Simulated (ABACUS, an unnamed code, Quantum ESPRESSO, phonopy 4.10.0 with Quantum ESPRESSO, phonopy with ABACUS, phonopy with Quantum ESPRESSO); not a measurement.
# Rb3HO (Pm-3m): zone-centre modes from displaced atoms

Wanted: relaxed cell and Γ modes of Rb3HO (Pm-3m), from more than one program.

Main program and level: Quantum ESPRESSO 7.5; DFT PBEsol, scalar-relativistic, plane waves, PseudoDojo norm-conserving pseudopotentials (first level).

The structure was built from a prototype and need not be the compound's stable phase.

## (1) The structure

It takes space group Pm-3m (No. 221, cubic). Conventional cell: a = 5.548 Å, b = 5.548 Å, c = 5.548 Å, α = 90.00°, β = 90.00°, γ = 90.00°. Nearest to H lie 12 Rb at 3.92 Å. Nearest to O lie 6 Rb at 2.77 Å. Nearest to Rb lie 2 O at 2.77 Å. Farther neighbours and most contacts between anions are not listed.

## (2) A probe with smearing

A cheap run with smearing and empty bands tells whether the crystal has a gap, which sets the smearing width and the k meshes later on.

This step: DFT PBEsol, scalar-relativistic, plane waves, PAW; PAW set soft_1 (unnamed code).

File input.yaml:

```yaml
crystal:
  lattice:
    - [5.548, 0.0, 0.0]
    - [0.0, 5.548, 0.0]
    - [0.0, 0.0, 5.548]
  atoms:
    - { symbol: H, position: [0.0, 0.0, 0.0] }
    - { symbol: O, position: [0.5, 0.5, 0.5] }
    - { symbol: Rb, position: [0.5, 0.5, 0.0] }
    - { symbol: Rb, position: [0.5, 0.0, 0.5] }
    - { symbol: Rb, position: [0.0, 0.5, 0.5] }
kpoints:
  mp_grid: { grid: [4, 4, 4] }
hamiltonian:
  xc: pbesol
  pseudopotentials: { kind: paw, paw: { folder: soft_1 }, xc_functional: pbe }
scf:
  occupations: { method: gaussian, width: 0.1 }
output:
  forces: true
  stress: true
  eigenvalues: true
```

Run with:

```sh
> dft run input.yaml --threads 2 --pin off --max-ram 5120MiB --backend cpu --events-out ev --progress --plain --runs-dir out
```

Numbers of over 12 decimals in the logs are rounded to 6 here.

Output:

```text
Engine: dft, x86_64-unknown-linux-gnu
Pseudopotentials: kind: paw
Pseudopotential: H, paw, valence charge 1, recommended cutoff 420 eV (normal), soft_1/H.paw
Pseudopotential: O, paw, valence charge 6, recommended cutoff 420 eV (normal), soft_1/O.paw
Pseudopotential: Rb, paw, valence charge 9, recommended cutoff 420 eV (normal), soft_1/Rb.paw
Functional definition: PBEsol
  exchange = pbesol_x
  correlation = pbesol_c
Crystal: 5 atoms, lattice volume = 170.769 Å³
Basis set: ecut = 420 eV, 3287 PW (Γ), exchange–correlation on 80×80×80 points (8 copies of the dense FFT grid, shifted against one another)
Bands: 22, of which v1, the nominal top of the filled ones, is band 17 counted from 1 (16 counted from 0)
Symmetry: 48 space group operations
Space group: Pm-3m (ITA 221), of the structure as read, at distance tolerance 5.5e-5 Å
k-points: 10 of 64
Non-local potential: H, projectors of the file, l = 0: 2, l = 1: 1
[...]
Σ components = -10227.689883   (vs F -10227.689883, Δ=0.00e0)
--- Forces (eV/Å), atoms counted from 1 ---
  atom   1  H     -0.00000000     0.00000000     0.00000000
  atom   2  O      0.00000000     0.00000000     0.00000000
  atom   3  Rb    -0.00000000     0.00000000    -0.00000000
  atom   4  Rb    -0.00000000    -0.00000000    -0.00000000
  atom   5  Rb    -0.00000000     0.00000000     0.00000000
  max |Σ_I F_I| component: 6.97e-29 eV/Å
--- Stress (GPa, compression-positive) ---
       -1.105728       0.000000       0.000000
        0.000000      -1.105728       0.000000
        0.000000       0.000000      -1.105728
  P = ⅓ Tr σ = -1.1057 GPa (-11.057 kbar)
--- Band table (eV; the first three rows and the last of 10) ---
  k-point 0: bands = [... 13 lower, 1.2106, 3.3401, 3.3401, 3.3401, 5.6422, 6.0596, 6.0596, 7.2190]
  k-point 1: bands = [... 13 lower, 1.4147, 2.9134, 3.2944, 3.2944, 5.0736, 6.2621, 6.5149, 7.1477]
  k-point 2: bands = [... 13 lower, 1.6576, 2.5440, 3.2517, 3.2517, 4.4729, 6.8066, 7.0486, 7.0486]
  k-point 9: bands = [... 13 lower, 1.7579, 2.2390, 2.2390, 2.2390, 6.8013, 6.8013, 6.8013, 7.0801]
[key lines of the parts left out:]
SCF converged after 10 iterations
Free energy (F): -10227.689883 eV
Fermi energy:    3.906571 eV
```

It took 1.1 s on 2 threads of Intel Xeon Platinum 8488C (Sapphire Rapids), shared host; peak memory 0.41 GiB; 2 s of CPU time.

Numbers from this step:

```yaml
pressure: -1.106 GPa
gap_on_the_k_mesh: 1.133 eV
volume_per_atom: 34.15 Å³
```

A gap of 1.1 eV opens on this mesh, so the crystal is taken as an insulator; the start stands at -1.1 GPa.

## (3) Relaxing the cell, Quantum ESPRESSO PBEsol

A level has its own equilibrium cell, which is sought here. Plane waves with PseudoDojo NC potentials: the basis doesn't move with the atoms and converges with the cutoff.

This step: DFT PBEsol, scalar-relativistic, plane waves, PseudoDojo norm-conserving pseudopotentials (Quantum ESPRESSO 7.5).

File relax.py:

```python
import os
import numpy as np
from ase.io import read, write
from ase.calculators.espresso import Espresso, EspressoProfile
from ase.constraints import FixSymmetry
from ase.optimize import BFGS
from ase.filters import FrechetCellFilter

def calculator(label):
    return Espresso(profile=EspressoProfile(command='mpirun -n 2 pw.x -nk 2', pseudo_dir=os.path.abspath('pseudo')), directory=label,
                    pseudopotentials={'H': 'H.upf', 'O': 'O.upf', 'Rb': 'Rb.upf'}, kpts=(4, 4, 4),
                    input_data=dict(ecutwfc=88.0, ecutrho=352.0, occupations='smearing', smearing='gaussian', degauss=0.002, conv_thr=1e-10,
                                    mixing_beta=0.7, electron_maxstep=200, tprnfor=True, tstress=True))

atoms = read('POSCAR')
atoms.set_constraint(FixSymmetry(atoms, symprec=1e-3))
atoms.calc = calculator('relax')
opt = BFGS(FrechetCellFilter(atoms), trajectory='relax.traj')
if not opt.run(fmax=0.002, steps=80):
    raise RuntimeError('relaxation not converged')
print('cell', atoms.cell.cellpar().round(4), 'volume per atom', round(atoms.get_volume() / len(atoms), 4))
```

File POSCAR:

```
H  O  Rb
 1.0000000000000000
     5.5480000000000000    0.0000000000000000    0.0000000000000000
     0.0000000000000000    5.5480000000000000    0.0000000000000000
     0.0000000000000000    0.0000000000000000    5.5480000000000000
 H   O   Rb 
   1   1   3
Direct
  0.0000000000000000  0.0000000000000000  0.0000000000000000
  0.5000000000000000  0.5000000000000000  0.5000000000000000
  0.5000000000000000  0.5000000000000000  0.0000000000000000
  0.5000000000000000  0.0000000000000000  0.5000000000000000
  0.0000000000000000  0.5000000000000000  0.5000000000000000
```

Run with:

```sh
> python relax.py
```

Output:

```text
[clock times left out]
Step          Energy          fmax
BFGS:    0    -2672.457771        0.235534
BFGS:    1    -2672.460116        0.229833
BFGS:    2    -2672.503228        0.025762
BFGS:    3    -2672.503724        0.002472
BFGS:    4    -2672.503728        0.000029
cell [ 5.4094  5.4094  5.4094 90.     90.     90.    ] volume per atom 31.6569
```

The steps of the relaxation:

```
step  energy less that of the first step (eV)  volume (Å³)
   1                                   0.0000       170.77
   2                                  -0.0023       170.42
   3                                  -0.0455       157.10
   4                                  -0.0460       158.40
   5                                  -0.0460       158.28
```

```
conventional cell, symmetrised  before  after  change
                         a (Å)   5.548  5.409  -2.5 %
                         b (Å)   5.548  5.409  -2.5 %
                         c (Å)   5.548  5.409  -2.5 %
              volume (Å³/atom)   34.15  31.66  -7.3 %
```

Final coordinates:

```cif
data_structure
_symmetry_space_group_name_H-M 'P 1'
_symmetry_Int_Tables_number 1
_cell_length_a 5.4094
_cell_length_b 5.4094
_cell_length_c 5.4094
_cell_angle_alpha 90.000
_cell_angle_beta 90.000
_cell_angle_gamma 90.000
_cell_volume 158.28
loop_
_atom_site_label
_atom_site_type_symbol
_atom_site_fract_x
_atom_site_fract_y
_atom_site_fract_z
_atom_site_occupancy
H1 H 0.00000 0.00000 0.00000 1
O2 O 0.50000 0.50000 0.50000 1
Rb3 Rb 0.50000 0.50000 0.00000 1
Rb4 Rb 0.50000 0.00000 0.50000 1
Rb5 Rb 0.00000 0.50000 0.50000 1
```

Worked out from the results:

```
volume per atom : 31.66 Å³
```

The cutoff is raised for this step, since the stress converges more slowly than the forces and a low one would shrink the cell.

## (4) Forces on displaced atoms, Quantum ESPRESSO PBEsol (own cell)

At the zone centre all cells move alike, so single atoms of the unit cell are moved, by 0.02 Å along the few directions that symmetry leaves unlike.

File forces.py:

```python
import os
import numpy as np
from ase.io import read, write
from ase.calculators.espresso import Espresso, EspressoProfile
from glob import glob

def calculator(label):
    return Espresso(profile=EspressoProfile(command='mpirun -n 2 pw.x -nk 2', pseudo_dir=os.path.abspath('pseudo')), directory=label,
                    pseudopotentials={'H': 'H.upf', 'O': 'O.upf', 'Rb': 'Rb.upf'}, kpts=(4, 4, 4),
                    input_data=dict(ecutwfc=72.0, ecutrho=288.0, occupations='smearing', smearing='gaussian', degauss=0.002, conv_thr=1e-10,
                                    mixing_beta=0.7, electron_maxstep=200, tprnfor=True, tstress=False))

forces = []
for name in sorted(glob('POSCAR-*')):
    atoms = read(name, format='vasp')
    atoms.calc = calculator(name.replace('POSCAR', 'disp'))
    forces.append(atoms.get_forces())
    print(name, 'energy', round(atoms.get_potential_energy(), 6), 'eV  largest force', round(float(abs(forces[-1]).max()), 5), 'eV/A', flush=True)
np.save('forces.npy', np.array(forces))
```

File POSCAR:

```
H  O  Rb
 1.0000000000000000
     5.4093627000000009    0.0000000000000000    0.0000000000000000
     0.0000000000000000    5.4093627000000009    0.0000000000000000
     0.0000000000000000    0.0000000000000000    5.4093627000000009
 H   O   Rb 
   1   1   3
Direct
  0.0000000000000000  0.0000000000000000  0.0000000000000000
  0.5000000000000000  0.5000000000000000  0.5000000000000000
  0.5000000000000000  0.5000000000000000  0.0000000000000000
  0.5000000000000000  0.0000000000000000  0.5000000000000000
  0.0000000000000000  0.5000000000000000  0.5000000000000000
```

File displace.py:

```python
import phonopy
from phonopy.interface.calculator import read_crystal_structure, write_supercells_with_displacements

cell, info = read_crystal_structure('POSCAR', interface_mode='vasp')
ph = phonopy.Phonopy(cell, supercell_matrix=[1, 1, 1], primitive_matrix='P')
ph.generate_displacements(distance=0.02)
write_supercells_with_displacements('vasp', ph.supercell, ph.supercells_with_displacements)
ph.save('phonopy_disp.yaml')
print(len(ph.supercells_with_displacements), 'displaced supercells of', len(ph.supercell), 'atoms')
```

Run with:

```sh
> python displace.py
> python forces.py
```

Output:

```text
POSCAR-001 energy -2672.493357 eV  largest force 0.00557 eV/A
POSCAR-002 energy -2672.492995 eV  largest force 0.03509 eV/A
POSCAR-003 energy -2672.492982 eV  largest force 0.05039 eV/A
```

The largest force components lie between 0.0056 and 0.050 eV/Å.

## (5) Force constants by phonopy, Quantum ESPRESSO PBEsol (own cell)

Forces over shifts give the constants, symmetry fills in the rest, and the drift of the forces is removed so that the acoustic modes vanish at Γ.

File phonons.py:

```python
import numpy as np
import phonopy

ph = phonopy.load('phonopy_disp.yaml', produce_fc=False, is_nac=False)
f = np.load('forces.npy')
ph.forces = f - f.mean(axis=1, keepdims=True)
ph.produce_force_constants()
ph.symmetrize_force_constants()
ph.run_qpoints([[0, 0, 0]])
print('THz', np.round(ph.qpoints.frequencies[0], 3))
ph.set_irreps([0, 0, 0], degeneracy_tolerance=0.05)
ph.show_irreps()
```

Run with:

```sh
> python phonons.py
```

Output:

```text
THz [-4.651 -4.651 -4.651 -0.583 -0.583 -0.583 -0.    -0.     0.     3.95
  3.95   3.95   5.938  5.938  5.938]

-------------------------------
  Irreducible representations
-------------------------------
q-point: [0. 0. 0.]
Point group: m-3m
Point group at q-point: m-3m

Original rotation matrices:

     1         2         3         4         5         6
 --------  --------  --------  --------  --------  --------
  1  0  0  -1  0  0   0 -1  0   0  1  0  -1  0  0   1  0  0
  0  1  0   0 -1  0   1  0  0  -1  0  0   0 -1  0   0  1  0
  0  0  1   0  0 -1   0  0  1   0  0 -1   0  0  1   0  0 -1

     7         8         9        10        11        12
 --------  --------  --------  --------  --------  --------
  0  1  0   0 -1  0   1  0  0  -1  0  0   0 -1  0   0  1  0
 -1  0  0   1  0  0   0 -1  0   0  1  0  -1  0  0   1  0  0
  0  0  1   0  0 -1   0  0 -1   0  0  1   0  0 -1   0  0  1

    13        14        15        16        17        18
 --------  --------  --------  --------  --------  --------
 -1  0  0   1  0  0   0  1  0   0 -1  0   0  0  1   0  0 -1
  0  1  0   0 -1  0   1  0  0  -1  0  0   1  0  0  -1  0  0
  0  0 -1   0  0  1   0  0 -1   0  0  1   0  1  0   0 -1  0

    19        20        21        22        23        24
 --------  --------  --------  --------  --------  --------
  0  0  1   0  0 -1   0  0  1   0  0 -1   0  0  1   0  0 -1
  0 -1  0   0  1  0  -1  0  0   1  0  0   0  1  0   0 -1  0
  1  0  0  -1  0  0   0 -1  0   0  1  0  -1  0  0   1  0  0

    25        26        27        28        29        30
 --------  --------  --------  --------  --------  --------
  0  0 -1   0  0  1   0  0 -1   0  0  1   0  0 -1   0  0  1
  1  0  0  -1  0  0   0 -1  0   0  1  0  -1  0  0   1  0  0
  0 -1  0   0  1  0  -1  0  0   1  0  0   0  1  0   0 -1  0

    31        32        33        34        35        36
 --------  --------  --------  --------  --------  --------
  0  0 -1   0  0  1   0  1  0   0 -1  0   1  0  0  -1  0  0
[...]
37        38        39        40        41        42
 --------  --------  --------  --------  --------  --------
[...]
43        44        45        46        47        48
 --------  --------  --------  --------  --------  --------
[...]
Transformation matrix:

 1.000  0.000  0.000
 0.000  1.000  0.000
 0.000  0.000  1.000

Rotation matrices after transformation matrix:

     E         i        C4        S4       C4^2       sgh
 --------  --------  --------  --------  --------  --------
[...]
C4        S4       C4^2       sgh       C2        sgd
 --------  --------  --------  --------  --------  --------
[...]
C4^2       sgh       C2        sgd       C3        S6
 --------  --------  --------  --------  --------  --------
[...]
C2        sgd       C3        S6        C4        S4
 --------  --------  --------  --------  --------  --------
[...]
C3        S6        C2        sgd       C3        S6
 --------  --------  --------  --------  --------  --------
[...]
C4        S4        C3        S6        C4        S4
 --------  --------  --------  --------  --------  --------
[...]
0  1  0   0 -1  0   0  0  1   0  0 -1   0  0  1   0  0 -1
  1  0  0  -1  0  0   1  0  0  -1  0  0   0 -1  0   0  1  0

    C3        S6        C2        sgd       C3        S6
 --------  --------  --------  --------  --------  --------
  0 -1  0   0  1  0  -1  0  0   1  0  0   0 -1  0   0  1  0
  0  0  1   0  0 -1   0  0  1   0  0 -1   0  0 -1   0  0  1
 -1  0  0   1  0  0   0  1  0   0 -1  0   1  0  0  -1  0  0

    C2        sgd       C3        S6        C4        S4
 --------  --------  --------  --------  --------  --------
 -1  0  0   1  0  0   0  1  0   0 -1  0   1  0  0  -1  0  0
  0  0 -1   0  0  1   0  0 -1   0  0  1   0  0 -1   0  0  1
  0 -1  0   0  1  0  -1  0  0   1  0  0   0  1  0   0 -1  0

Character table:

  1 (  -4.651): T1u
    ( 3,   0.0) ( 3, 180.0) ( 1,   0.0) ( 1, 180.0) ( 1, 180.0) ( 1,   0.0)
    ( 1,   0.0) ( 1, 180.0) ( 1, 180.0) ( 1,   0.0) ( 1, 180.0) ( 1,   0.0)
    ( 1, 180.0) ( 1,   0.0) ( 1, 180.0) ( 1,   0.0) ( 0,   0.0) ( 0,   0.0)
    ( 1, 180.0) ( 1,   0.0) ( 0,   0.0) ( 0,   0.0) ( 1,   0.0) ( 1, 180.0)
    ( 0,   0.0) ( 0,   0.0) ( 1, 180.0) ( 1,   0.0) ( 0,   0.0) ( 0,   0.0)
    ( 1,   0.0) ( 1, 180.0) ( 0,   0.0) ( 0,   0.0) ( 1,   0.0) ( 1, 180.0)
    ( 0,   0.0) ( 0,   0.0) ( 1, 180.0) ( 1,   0.0) ( 0,   0.0) ( 0,   0.0)
    ( 1, 180.0) ( 1,   0.0) ( 0,   0.0) ( 0,   0.0) ( 1,   0.0) ( 1, 180.0)

  4 (  -0.583): T2u
    ( 3,   0.0) ( 3, 180.0) ( 1, 180.0) ( 1,   0.0) ( 1, 180.0) ( 1,   0.0)
    ( 1, 180.0) ( 1,   0.0) ( 1, 180.0) ( 1,   0.0) ( 1,   0.0) ( 1, 180.0)
    ( 1, 180.0) ( 1,   0.0) ( 1,   0.0) ( 1, 180.0) ( 0,   0.0) ( 0,   0.0)
    ( 1,   0.0) ( 1, 180.0) ( 0,   0.0) ( 0,   0.0) ( 1, 180.0) ( 1,   0.0)
    ( 0,   0.0) ( 0,   0.0) ( 1,   0.0) ( 1, 180.0) ( 0,   0.0) ( 0,   0.0)
    ( 1, 180.0) ( 1,   0.0) ( 0,   0.0) ( 0,   0.0) ( 1, 180.0) ( 1,   0.0)
    ( 0,   0.0) ( 0,   0.0) ( 1,   0.0) ( 1, 180.0) ( 0,   0.0) ( 0,   0.0)
    ( 1,   0.0) ( 1, 180.0) ( 0,   0.0) ( 0,   0.0) ( 1, 180.0) ( 1,   0.0)

  7 (  -0.000): T1u
[...]
10 (   3.950): T1u
[...]
13 (   5.938): T1u
    ( 3,   0.0) ( 3, 180.0) ( 1,   0.0) ( 1, 180.0) ( 1, 180.0) ( 1,   0.0)
    ( 1,   0.0) ( 1, 180.0) ( 1, 180.0) ( 1,   0.0) ( 1, 180.0) ( 1,   0.0)
    ( 1, 180.0) ( 1,   0.0) ( 1, 180.0) ( 1,   0.0) ( 0,   0.0) ( 0,   0.0)
    ( 1, 180.0) ( 1,   0.0) ( 0,   0.0) ( 0,   0.0) ( 1,   0.0) ( 1, 180.0)
    ( 0,   0.0) ( 0,   0.0) ( 1, 180.0) ( 1,   0.0) ( 0,   0.0) ( 0,   0.0)
    ( 1,   0.0) ( 1, 180.0) ( 0,   0.0) ( 0,   0.0) ( 1,   0.0) ( 1, 180.0)
    ( 0,   0.0) ( 0,   0.0) ( 1, 180.0) ( 1,   0.0) ( 0,   0.0) ( 0,   0.0)
    ( 1, 180.0) ( 1,   0.0) ( 0,   0.0) ( 0,   0.0) ( 1,   0.0) ( 1, 180.0)
```

Worked out from the results:

```
highest optical zone-centre mode (no LO-TO term) : 198.1 cm⁻¹
lowest optical zone-centre mode                  : -155.1 cm⁻¹
```

No LO-TO term; unit eigenvectors of the mass-weighted matrix. The modes at Γ (shares of kinetic energy by element, %) (negative means imaginary):

```
mode  frequency (cm⁻¹)  symmetry  H %  O %  Rb %
   1            -155.1       T1u   69   11    20
   2            -155.1       T1u   69   11    20
   3            -155.1       T1u   69   11    20
   4             -19.4       T2u    0    0   100
   5             -19.4       T2u    0    0   100
   6             -19.4       T2u    0    0   100
   7               0.0       T1u    0    6    94
   8               0.0       T1u    0    6    94
   9               0.0       T1u    0    6    94
  10             131.8       T1u   25    1    74
  11             131.8       T1u   25    1    74
  12             131.8       T1u   25    1    74
  13             198.1       T1u    7   82    12
  14             198.1       T1u    7   82    12
  15             198.1       T1u    7   82    12
```

Displacements in mode 1 (-155.1 cm⁻¹), the largest set to 1:
```
H1   0.00  0.06  1.00
O2   0.00  0.01  0.10
Rb3  0.00  0.00  0.04
Rb4  0.00  0.00 -0.03
Rb5  0.00  0.00 -0.03
```

Displacements in mode 11 (131.8 cm⁻¹), the largest set to 1:
```
H1  -0.01 -0.12 -1.00
O2   0.00  0.01  0.06
Rb3  0.00 -0.01  0.15
Rb4  0.00  0.02 -0.08
Rb5  0.00 -0.01 -0.08
```

The lowest optical mode at Γ is imaginary, 155i cm⁻¹.

(Continued in part 2 of 2.)

[Host names and launcher messages were left out of these logs when they were recorded.]

[Logs are printed without paths, hosts, clocks, repeated set-up lines and the standing remarks that a program may print on its own settings, such as how far it seeks lower states.]

[Hosts, paths, dates, database ids (printed as entryN), source tags and the programs' standing remarks are cut or masked in the printed files.]
